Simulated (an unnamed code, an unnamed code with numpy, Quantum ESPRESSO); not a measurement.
# Sc2AsP (invented, CuAu-ordered zincblende type): band edges in two programs, part 5 of 6

How far can the band-edge numbers of Sc2AsP (invented, CuAu-ordered zincblende type) be trusted? Compute them twice, with different programs.

Quantum ESPRESSO 7.5 and the unnamed code; DFT PBEsol, scalar-relativistic, plane waves, GBRV ultrasoft pseudopotentials (the session's first sound run).

So far. Step 6 (Deformation potentials, Quantum ESPRESSO): One per cent more volume, by uniform scaling, moves the gap of 1.35 eV by +10 meV. Step 7 (Zone-centre phonons and dielectric response, Quantum …): The three lowest modes stand at up to 15 cm⁻¹ in size, where pure translations would give zero.

## (8) Modes, infrared intensities and the static constant, Quantum ESPRESSO

The dynamical matrix is diagonalised with the sum rule, and the modes' dipoles give the ionic part of the static constant.

dynmat.in reads:

```
 &input
    fildyn='g.dyn',
    asr='simple',
    fileig='dynmat.eig',
    lperm=.true.,
 /
```

Run with:

```
dynmat.x -in dynmat.in > dynmat.out
```

Numbers of over 12 decimals in the logs are rounded to 6 here.

Output:

```text
[banner, memory and clock lines left out]
Program DYNMAT v.7.5

     Reading Dynamical Matrix from file g.dyn
     ...Force constants read
     ...epsilon and Z* read
     A direction for q was not specified:TO-LO splitting will be absent

     Polarizability (A^3 units)
     multiply by 0.281051 for Clausius-Mossotti correction
        64.229645    0.000000    0.000000
         0.000000   64.229645    0.000000
         0.000000    0.000000   64.842970

     IR activities are in (D/A)^2/amu units

# mode   [cm-1]    [THz]      IR
    1     -0.00   -0.0000    0.0000
    2     -0.00   -0.0000    0.0000
    3      0.00    0.0000    0.0000
    4     75.13    2.2522    0.0189
    5     75.13    2.2522    0.0189
    6    216.54    6.4917    2.5418
    7    245.35    7.3554    4.6490
    8    245.35    7.3554    4.6490
    9    259.14    7.7689    0.0000
   10    303.22    9.0903   15.1315
   11    312.83    9.3785   13.4192
   12    312.83    9.3785   13.4192

Electronic dielectric permittivity tensor (relative, adimensional)
         8.649859    0.000000    0.000000
         0.000000    8.649859    0.000000
         0.000000    0.000000    8.722907

 ... with zone-center polar mode contributions
        13.050498   -0.000000   -0.000000
         0.000000   13.050498   -0.000000
        -0.000000   -0.000000   13.145475

6 [cm-1]
 (  0.076090  -0.000000    -0.009834   0.000000     0.000000  -0.000000   )
 ( -0.474389   0.000000     0.061313   0.000000     0.000000  -0.000000   )
 (  0.859130   0.000000     0.015633  -0.000000    -0.000000   0.000000   )
 ( -0.120958   0.000000    -0.111040   0.000000     0.000000  -0.000000   )
     freq (    8) =       7.355406 [THz] =     245.349936 [cm-1]
 ( -0.009834   0.000000    -0.076090   0.000000    -0.000000   0.000000   )
 (  0.061313   0.000000     0.474389   0.000000     0.000000   0.000000   )
 ( -0.111040   0.000000     0.120958   0.000000    -0.000000   0.000000   )
 (  0.015633   0.000000    -0.859130   0.000000    -0.000000   0.000000   )
     freq (    9) =       7.768876 [THz] =     259.141814 [cm-1]
 (  0.000000   0.000000     0.000000   0.000000     0.000000   0.000000   )
 (  0.000000   0.000000    -0.000000   0.000000    -0.000000   0.000000   )
 ( -0.000000   0.000000    -0.000000   0.000000    -0.707107   0.000000   )
 ( -0.000000   0.000000     0.000000   0.000000     0.707107   0.000000   )
     freq (   10) =       9.090320 [THz] =     303.220448 [cm-1]
 ( -0.000000   0.000000    -0.000000   0.000000    -0.862697   0.000000   )
 ( -0.000000   0.000000     0.000000   0.000000    -0.068535   0.000000   )
 (  0.000000   0.000000     0.000000   0.000000     0.354300   0.000000   )
 (  0.000000   0.000000    -0.000000   0.000000     0.354300   0.000000   )
     freq (   11) =       9.378495 [THz] =     312.832920 [cm-1]
 ( -0.130463   0.000000     0.810871   0.000000    -0.000000   0.000000   )
 ( -0.007706   0.000000     0.047897   0.000000    -0.000000   0.000000   )
 (  0.013441   0.000000    -0.554962   0.000000    -0.000000   0.000000   )
 (  0.089289   0.000000    -0.083537   0.000000    -0.000000   0.000000   )
     freq (   12) =       9.378495 [THz] =     312.832920 [cm-1]
 (  0.810871   0.000000     0.130463   0.000000    -0.000000   0.000000   )
 (  0.047897   0.000000     0.007706   0.000000    -0.000000   0.000000   )
 ( -0.083537   0.000000    -0.089289   0.000000     0.000000   0.000000   )
 ( -0.554962   0.000000    -0.013441   0.000000     0.000000   0.000000   )
 **************************************************************************
```

Unit eigenvectors of the mass-weighted matrix after the sum rule; no LO-TO term. Modes at Γ, with each element's share of the kinetic energy:

```
mode  frequency (cm⁻¹)         symmetry  P %  As %  Sc %
   1               0.0  B_2 X_3 W_2 I+R   16    38    46
   2               0.0    E X_5 W_3 I+R   16    38    46
   3               0.0    E X_5 W_3 I+R   16    38    46
   4              75.1    E X_5 W_3 I+R   25    28    47
   5              75.1    E X_5 W_3 I+R   25    28    47
   6             216.5  B_2 X_3 W_2 I+R   18    61    22
   7             245.4    E X_5 W_3 I+R    0    33    67
   8             245.4    E X_5 W_3 I+R    0    33    67
   9             259.1    A_1 X_1 W_1 R    0     0   100
  10             303.2  B_2 X_3 W_2 I+R   66     1    33
  11             312.8    E X_5 W_3 I+R   59     0    41
  12             312.8    E X_5 W_3 I+R   59     0    41
```

Displacements in mode 5 (75.1 cm⁻¹), the largest set to 1:
```
P1  -0.21  1.00  0.00
As2  0.15 -0.68  0.00
Sc3  0.12  0.99  0.00
Sc4 -0.21 -0.55  0.00
```

Displacements in mode 11 (312.8 cm⁻¹), the largest set to 1:
```
P1  -0.16  1.00  0.00
As2 -0.01  0.06  0.00
Sc3  0.02 -0.68  0.00
Sc4  0.11 -0.10  0.00
```

Each mode apart, no LO-TO term. Lines of the infrared spectrum (strongest = 100):

```
position (cm⁻¹)  lines merged            label  IR intensity, relative
             75             2    E X_5 W_3 I+R                     0.1
            217             1  B_2 X_3 W_2 I+R                     9.5
            245             2    E X_5 W_3 I+R                      35
            259             1    A_1 X_1 W_1 R                     0.0
            303             1  B_2 X_3 W_2 I+R                      56
            313             2    E X_5 W_3 I+R                     100
```

ε₀ (ions relaxed, fixed cell):

```
13.05  0.00  0.00
 0.00 13.05  0.00
 0.00  0.00 13.15
```

The highest mode in this list at Γ, 312.8 cm⁻¹, has its largest share on P (59 % of the kinetic energy). The strongest infrared line lies at 313 cm⁻¹ (E X_5 W_3 I+R), followed by 303 (B_2 X_3 W_2 I+R) and 245 (E X_5 W_3 I+R).

## (9) Bands over the whole zone, the unnamed code

This step: DFT PBEsol, scalar-relativistic, plane waves, PAW; PAW set soft_1 (unnamed code).

input.yaml reads:

```yaml
crystal:
  lattice:
    - [4.218539363, 0.0, 0.0]
    - [0.0, 4.218539363, 0.0]
    - [0.0, 0.0, 5.928812734]
  atoms:
    - { symbol: P, position: [0.0, 0.0, 0.0] }
    - { symbol: As, position: [0.5, 0.5, 0.5] }
    - { symbol: Sc, position: [0.0, 0.5, 0.2405374296] }
    - { symbol: Sc, position: [0.5, 0.0, 0.7594625704] }
kpoints:
  mp_grid: { grid: [6, 6, 4] }
  band_path:
    path:
      - [[0.0, 0.0, 0.0], [0.0, 0.5, 0.0], [0.5, 0.5, 0.0], [0.0, 0.0, 0.0], [0.0, 0.0, 0.5], [0.0, 0.5, 0.5], [0.5, 0.5, 0.5], [0.0, 0.0, 0.5]]
      - [[0.0, 0.5, 0.0], [0.0, 0.5, 0.5]]
      - [[0.5, 0.5, 0.0], [0.5, 0.5, 0.5]]
    npoints: 8
hamiltonian:
  xc: pbesol
  pseudopotentials: { kind: paw, paw: { folder: soft_1 }, xc_functional: pbe }
scf:
  occupations: { method: gaussian, width: 0.01 }
  n_extra_bands: 10
output:
  eigenvalues: true
  boltztrap: { nscf_kmesh: [14, 14, 10] }
checkpoint:
  read: start.run
  write: ck
  compress: false
  write_wavefunctions: false
  write_every: 100000
```

Run with:

```
dft run input.yaml --threads 4 --pin off --max-ram 9216MiB --backend cpu --events-out ev --progress --plain --runs-dir out
```

Output:

```text
Warning: checkpoint.read: basis.xc_grid differs: saved 2, current 1 (points along each axis for each point of the dense box; where the key is left out runs that use forces, runs that use the stress, dielectric runs by a finite field, finite-displacement phonons, runs of phonons.displacement_patterns under a GGA or a meta-GGA, phonons by method: dfpt, dielectric runs by the response, runs on support functions, runs on [...]
[...]
--- Band table (eV; the first three rows and the last of 30) ---
  k-point 0: bands = [... 17 lower, 4.7364, 4.7998, 5.3577, 5.3577, 6.8124, 8.1401, 8.1883, 8.4551, ... 6 higher]
  k-point 1: bands = [... 17 lower, 4.7697, 4.7697, 5.2628, 5.2628, 6.9644, 7.9507, 8.2184, 8.6939, ... 6 higher]
  k-point 2: bands = [... 17 lower, 4.8186, 4.8186, 5.1564, 5.1564, 7.3564, 7.4792, 8.3580, 8.5370, ... 6 higher]
  k-point 29: bands = [... 17 lower, 4.2582, 4.2582, 5.1434, 5.1589, 6.8410, 7.0351, 8.0364, 8.0364, ... 6 higher]
[key lines of the parts left out:]
SCF converged after 7 iterations
Free energy (F): -9779.291900 eV
Fermi energy:    6.035703 eV
```

The job ended after 13 s (4 threads; peak memory 0.61 GiB; 53 s of CPU time).

This step gave:

| Property | Result |
| --- | --- |
| free energy | -9779.2919 eV |
| energy per atom | -2444.8230 eV |
| volume per atom | 26.38 Å³/atom |
| gap on the ground-state mesh | 1.356 eV |
| direct gap on the ground-state mesh | 1.380 eV |

Electronic bands along the path, in eV, zero at the Fermi level of the run; v1 is the highest filled band, c1 the lowest empty one:

```
    point     v4     v3     v2     v1    c1    c2    c3    c4
        Γ  -1.30  -1.24  -0.68  -0.68  0.78  2.10  2.15  2.42
  halfway  -1.52  -1.21  -1.20  -0.71  1.01  1.87  2.17  2.32
        X  -1.60  -1.53  -1.12  -0.72  1.78  1.95  2.06  2.18
  halfway  -1.21  -1.17  -0.94  -0.76  1.06  1.23  2.25  2.31
        M  -0.71  -0.71  -0.71  -0.70  0.68  0.86  2.39  2.39
  halfway  -1.84  -1.03  -1.01  -0.88  0.88  1.35  2.04  2.43
        Γ  -1.30  -1.24  -0.68  -0.68  0.78  2.10  2.15  2.42
  halfway  -1.27  -1.27  -0.77  -0.77  0.93  1.92  2.18  2.66
        Z  -1.22  -1.22  -0.88  -0.88  1.32  1.44  2.32  2.50
  halfway  -1.20  -1.17  -1.09  -0.86  1.74  1.87  2.32  2.43
        R  -1.19  -1.01  -0.98  -0.85  2.28  2.37  2.38  2.38
  halfway  -1.68  -1.41  -0.89  -0.89  1.52  1.69  2.13  2.17
        A  -1.78  -1.78  -0.89  -0.88  0.81  1.00  2.00  2.00
  halfway  -1.70  -1.46  -0.94  -0.86  1.82  1.90  2.10  2.19
        Z  -1.22  -1.22  -0.88  -0.88  1.32  1.44  2.32  2.50
jump to X  -1.60  -1.53  -1.12  -0.72  1.78  1.95  2.06  2.18
  halfway  -1.25  -1.21  -1.16  -0.79  2.05  2.15  2.16  2.27
        R  -1.19  -1.01  -0.98  -0.85  2.28  2.37  2.38  2.38
jump to M  -0.71  -0.71  -0.71  -0.70  0.68  0.86  2.39  2.39
  halfway  -1.13  -1.13  -0.81  -0.80  0.75  0.94  2.12  2.12
        A  -1.78  -1.78  -0.89  -0.88  0.81  1.00  2.00  2.00
```

On this path the gap is indirect, 1.36 eV, with the valence top at Γ and the conduction bottom at M. The least direct gap is 1.38 eV.

## (10) Effective masses, the unnamed code

input.yaml, the sections that differ from step 9:

```yaml
kpoints:
  mp_grid: { grid: [6, 6, 4] }
output:
  eigenvalues: true
  eigenstates:
    kpoints:
      - [-0.5, -0.5, 0.0]
      - [-0.494628789, -0.5, 0.0]
      - [-0.5, -0.494628789, 0.0]
      - [-0.5, -0.5, 0.007548799]
      - [-0.49620198, -0.49620198, 0.0]
      - [-0.49620198, -0.50379802, 0.0]
      - [-0.49620198, -0.5, 0.005337807]
      - [-0.49620198, -0.5, -0.005337807]
      [... 204 more points cut here ...]
# crystal, hamiltonian, scf, checkpoint: as in step 9
```

Output:

```text
[...]
Crystal: 4 atoms, lattice volume = 105.510 Å³
Basis set: ecut = 420 eV, 2039 PW (Γ)
Bands: 31, of which v1, the nominal top of the filled ones, is band 21 counted from 1 (20 counted from 0)
Symmetry: 8 space group operations
[...]
k-points: 30 of 144 (time reversal used)
[...]
--- Band table (eV; the first three rows and the last of 30) ---
  k-point 0: bands = [... 17 lower, 4.7364, 4.7998, 5.3577, 5.3577, 6.8124, 8.1401, 8.1883, 8.4551, ... 6 higher]
  k-point 1: bands = [... 17 lower, 4.7697, 4.7697, 5.2628, 5.2628, 6.9644, 7.9507, 8.2184, 8.6939, ... 6 higher]
  k-point 2: bands = [... 17 lower, 4.8186, 4.8186, 5.1564, 5.1564, 7.3564, 7.4792, 8.3580, 8.5370, ... 6 higher]
  k-point 29: bands = [... 17 lower, 4.2582, 4.2582, 5.1434, 5.1589, 6.8410, 7.0351, 8.0364, 8.0364, ... 6 higher]
[key lines of the parts left out:]
SCF converged after 7 iterations
Free energy (F): -9779.291900 eV
Fermi energy:    6.035703 eV
```

It took 12 s on 4 threads; peak memory 0.6 GiB; 46 s of CPU time.

This step gave:

| Property | Result |
| --- | --- |
| gap | 1.356 eV |
| least direct gap at the extrema | 1.381 eV |

Principal masses from central differences at 0.008 and 0.03 1/Å; none where several bands meet, where no mass tensor could be fitted or where the gap at the point is too small for a parabola. Band extrema:

```
      band  point    k1    k2  k3  valleys in the zone  degeneracy  E - E_VBM (eV)  direct gap there (eV)  m1 (m_e)  m2 (m_e)  m3 (m_e)  DOS mass of one valley (m_e)  conductivity mass (m_e)  non-parabolicity (1/eV)
conduction      M  -0.5  -0.5   0                    1           1           1.356                  1.381      2.08      2.08      2.85                          2.31                     2.29                        -
conduction      Γ     0     0   0                    1           1           1.455                  1.455       1.8      3.26      3.26                          2.67                     2.56                        -
   valence      Γ     0     0   0                    1           2               0                  1.455         -         -         -                             -                        -                        -
   valence      M  -0.5  -0.5   0                    1           1         -0.0245                  1.381      1.44      1.44      2.54                          1.74                     1.68                        -
```

Cartesian directions of the cell. Directional masses, by row:

```
      band  point  branch from the edge  offset from the edge (eV)  m along 100 (m_e)  m along 010 (m_e)  m along 001 (m_e)  m along 110 (m_e)  m along 101 (m_e)  m along 011 (m_e)  m along 111 (m_e)
conduction      M                     1                          0               2.08               2.08               2.88                2.1                2.4                2.4               2.29
conduction      Γ                     1                          0               3.27               3.27               1.82               3.29                2.3                2.3               2.56
   valence      Γ                     1                          0               11.1               11.1               2.35                1.7               3.87               3.87               1.88
   valence      Γ                     2                          0              0.459              0.459               2.35              0.596              0.768              0.768              0.793
   valence      M                     1                          0               1.42               1.42               2.21               1.38               1.91               1.91               1.72
   valence      M                     2                     0.0061               9.79               9.79               2.08               27.8               5.72               5.72               9.49
   valence      M                     3                     0.0119               1.53               1.53               0.56               2.36              0.786              0.786               1.12
```

The refined gap is 1.356 eV, within a few meV of the value on the ground-state mesh.

## (11) Transport from the interpolated bands, the unnamed code

This step: DFT PBEsol, scalar-relativistic, plane waves, PAW; PAW set soft_1 (unnamed code with numpy post-processing).

This step gave:

| Property | Result |
| --- | --- |
| hole density-of-states mass at 300 K | 8.2 m_e, all valleys |
| electron density-of-states mass at 300 K | 2.12 m_e, all valleys; rough where light |
| gap used | 1.356 eV |

Mean of the diagonal. Table of Seebeck coefficient by n-type doping:

```
n-type doping (cm^-3)  300 K (μV/K)  600 K (μV/K)  900 K (μV/K)
               1.0e17          -804          -932          -598
               1.0e18          -605          -734          -759
               3.0e18          -511          -639          -696
               1.0e19          -408          -536          -597
               3.0e19          -316          -442          -503
               1.0e20          -222          -342          -400
               3.0e20          -153          -256          -308
               1.0e21          -103          -171          -212
```

Mean of the diagonal. Seebeck coefficient against p-type doping:

```
p-type doping (cm^-3)  300 K (μV/K)  600 K (μV/K)  900 K (μV/K)
               1.0e17           983          1066          -389
               1.0e18           785           870           540
               3.0e18           690           775           761
               1.0e19           587           671           708
               3.0e19           492           576           617
               1.0e20           390           473           514
               3.0e20           300           379           420
               1.0e21           206           277           317
```

Settings: bands on 14×14×10 points, 1379 star functions (5 a point), sums on 81×81×60; no shift of the gap.

The thermal density-of-states mass of electrons, 2.1 mₑ, agrees with 2.3 mₑ from the curvature and the valley count.

## (12) Deformation potentials, the unnamed code

This step gave:

```yaml
modulus_for_uniform_scaling_voigt: 63.1 GPa
conduction_volume_potential: 4.39 eV, from the deepest semicore band
valence_volume_potential: 3.4 eV, from the deepest semicore band
effective_acoustic_potentials: 4.59, 5.2 eV, electrons and holes, as the scattering model takes them: the volume part, with a shear part where a uniaxial potential or b and d were obtained; below cubic symmetry the r.m.s. over the strain directions that were run, each counted once
bulk_modulus: 62.9 GPa
```

(Part 5 of 6 ends here.)

[Launcher and loader lines and one remark on files are left out of these logs.]

[Logs are printed without paths, hosts, clocks, repeated set-up lines and the standing remarks that a program may print on its own settings, such as how far it seeks lower states.]

[Hosts, paths, dates, database ids (printed as entryN), source tags and the programs' standing remarks are cut or masked in the printed files.]
